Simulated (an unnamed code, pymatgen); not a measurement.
# Diffraction from Al3C with vacancies on the Al site 1

```cif
data_sample
_cell_length_a 5.12172
_cell_length_b 5.12172
_cell_length_c 4.63194
_cell_angle_alpha 90.0000
_cell_angle_beta 90.0000
_cell_angle_gamma 120.0000
_space_group_name_H-M_alt 'P6_322'
_space_group_IT_number 182
loop_
_space_group_symop_operation_xyz
  'x,y,z'
  'x-y,x,z+1/2'
  '-y,x-y,z'
  '-x,-y,z+1/2'
  '-x+y,-x,z'
  'y,-x+y,z+1/2'
  '-y,-x,-z+1/2'
  '-x,-x+y,-z'
  '-x+y,y,-z+1/2'
  'y,x,-z'
  'x,x-y,-z+1/2'
  'x-y,-y,-z'
loop_
_atom_site_label
_atom_site_type_symbol
_atom_site_fract_x
_atom_site_fract_y
_atom_site_fract_z
_atom_site_occupancy
  Al1 Al 0.000000 0.32486 0.500000 1
  C1 C 0.666667 0.333333 0.750000 1
```

A made-up structure: cell and coordinates come from a r2SCAN relaxation of a made-up starting structure.

Simulated with pymatgen: kinematic powder X-ray diffraction, neutral independent atoms without anomalous dispersion, Lorentz-polarisation factor of an unpolarised beam without monochromator; no thermal factor.

Radiation: Cu Kα (mean) X-rays, λ = 1.54184 Å; lines of intensity 0.1 or more. Sites are counted in the order of the table. The series: vacancies on the Al site 1. At x = 0.2 the mixed sites hold 0.8 Al (multiplicity 6), and the other members scale with x.

Line positions don't change along the series; relative intensities do.

```csv
2θ (°),hkl,x = 0,0.05,0.2
20.02,100,0.9,1.0,1.8
27.85,101,5.7,6.3,8.9
35.04,110,13.5,13.0,11.2
38.89,002,18.9,18.6,17.6
40.24,111,100.0,100.0,100.0
40.68,200,0.9,1.0,1.2
44.11,102,0.8,0.9,1.1
45.34,201,1.0,1.1,1.5
53.33,112,21.2,21.6,23.1
54.75,210,0.3,0.3,0.4
58.55,211,1.3,1.3,1.6
62.85,300,20.9,21.1,21.9
63.83,103,0.2,0.3,0.4
71.33,113,18.0,18.0,18.0
74.04,220,1.7,1.7,1.5
74.95,203,0.1,0.2,0.2
```

Among lines that reach an intensity of 2 and stay in both lists, at x = 0.2 101 rises most in proportion (5.7 to 8.9) and 110 falls most (13.5 to 11.2). Each list is scaled to its own strongest line, so a change of that line moves all others; ratios of lines are what counts.

Q: Read x from I(101) = 7.03, I(110) = 12.47.

The ratio I(101)/I(110) runs 0.421 at 0, 0.485 at 0.05, 0.793 at 0.2. The sample's 0.564 interpolates to 0.096 on a logarithmic scale of the ratio; the value used was 0.1.

The same ends with neutrons of λ = 1.5402 Å (no thermal factor), 2θ from 0° to 60°, the lines of either list (24 at most); a dash means under 0.1:

```
2θ (°)  hkl  x = 0    0.2
 20.00  100   19.6   24.5
 27.82  101   76.2   91.4
 35.00  110    1.6    5.7
 38.84  002    2.8    0.7
 40.20  111   92.8   71.3
 40.64  200    8.8   10.0
 44.06  102   13.1   15.2
 45.29  201   31.2   37.5
 53.27  112  100.0  100.0
 54.69  210    8.5   10.0
 57.47  202    4.7    6.1
 58.49  211   41.9   49.9
```

Wall times in the study that this comes from, which may hold more runs than are used here (Al3C), all on 4 threads of AMD EPYC 9B45 (Zen 5), shared host:

| program | run | level | atoms | k-mesh | cutoff | runs | wall time |
| --- | --- | --- | --- | --- | --- | --- | --- |
| pymatgen | X-ray powder pattern | – | – | – | – | 4 | 0.77 to 0.98 s each |
| pymatgen | neutron powder pattern | – | – | – | – | 2 | 0.82 to 0.87 s each |
| unnamed code | cell relaxation | r2SCAN | 8 | 6×6×6 | 500 eV | 1 | 8.4 s |

[Logs are printed without paths, hosts, clocks, repeated set-up lines and the standing remarks that a program may print on its own settings, such as how far it seeks lower states.]

[A formula made up here can match a known compound.]
